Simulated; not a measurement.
Entries from a set of simulations; values are calculated unless marked as measured.

## BP (F-43m):Be_B (0), core-level shifts

The cell holds 64 atoms: 31 B, 32 P and 1 Be. Cell: a = 9.073 Å, b = 9.073 Å, c = 9.073 Å, α = 90.0°, β = 90.0°, γ = 90.0°. It derives from BP (space group F-43m). Nearest the centre at fractional (0.500, 0.500, 0.500): Be57 at 0.02 Å, P31 at 2.04 Å, P8 at 2.04 Å, P53 at 2.05 Å, P46 at 2.05 Å, B42 at 3.22 Å, B59 at 3.22 Å, B44 at 3.22 Å.

```yaml
method: plane-wave PAW DFT, r2SCAN; core-level binding energies by total-energy differences with a full core hole, atom by atom
program: unnamed code
settings: cutoff 500 eV, 1×1×1 k-mesh, smearing width 0.01 eV, host energy dense -458.344 eV/atom, host miss at planned k 0.108192 eV/atom, planned k 1x1x1 Gamma-centred, labelled P_a: 38, B_b: 0, Be_c: 56, P_d: 30, B_e: 41, P_f: 20, B_g: 48, PAW set soft 2, cell from the host's, relaxed in a run of its own
cost: 1 run, 2 min in all on 4 threads of Intel Xeon 6975P-C (Granite Rapids), shared host (the runs of this entry)
notes: In doubt: the core-hole state may not be the lowest, which bears on core levels. The run is spin-polarised, with a total moment of 1.00 μB a cell (absolute 1.19). One k-point samples the zone, so gaps and level spacings can miss the band edges. The program’s warnings: locked moment state unchecked and stability check not made. Limits: sampling at the zone centre alone can move energies of charged and open-shell states by tenths of an eV or more in cells of this size; r2SCAN makes the gap too small and tends to spread out bound carriers.
shift_of_p_2p_on_p31_2p0_a_from_the_centre: -0.91 eV
shift_of_b_1s_on_b42_3p2_a_from_the_centre: -0.15 eV
shift_of_p_2p_on_p21_3p8_a_from_the_centre: -0.08 eV
shift_of_b_1s_on_b49_4p5_a_from_the_centre: -0.07 eV
```

The largest shift is -0.91 eV, on P31: a lower binding energy, as for an atom that has gained charge or whose hole is screened by the defect's electrons. Total-energy differences hold the final-state screening. The far atom is only some ångströms off, so it stands for the bulk roughly; holes see their images.

[Logs are printed without paths, hosts, clocks, repeated set-up lines and the standing remarks that a program may print on its own settings, such as how far it seeks lower states.]

[Hosts, paths, dates, database ids (printed as entryN), source tags and the programs' standing remarks are cut or masked in the printed files.]
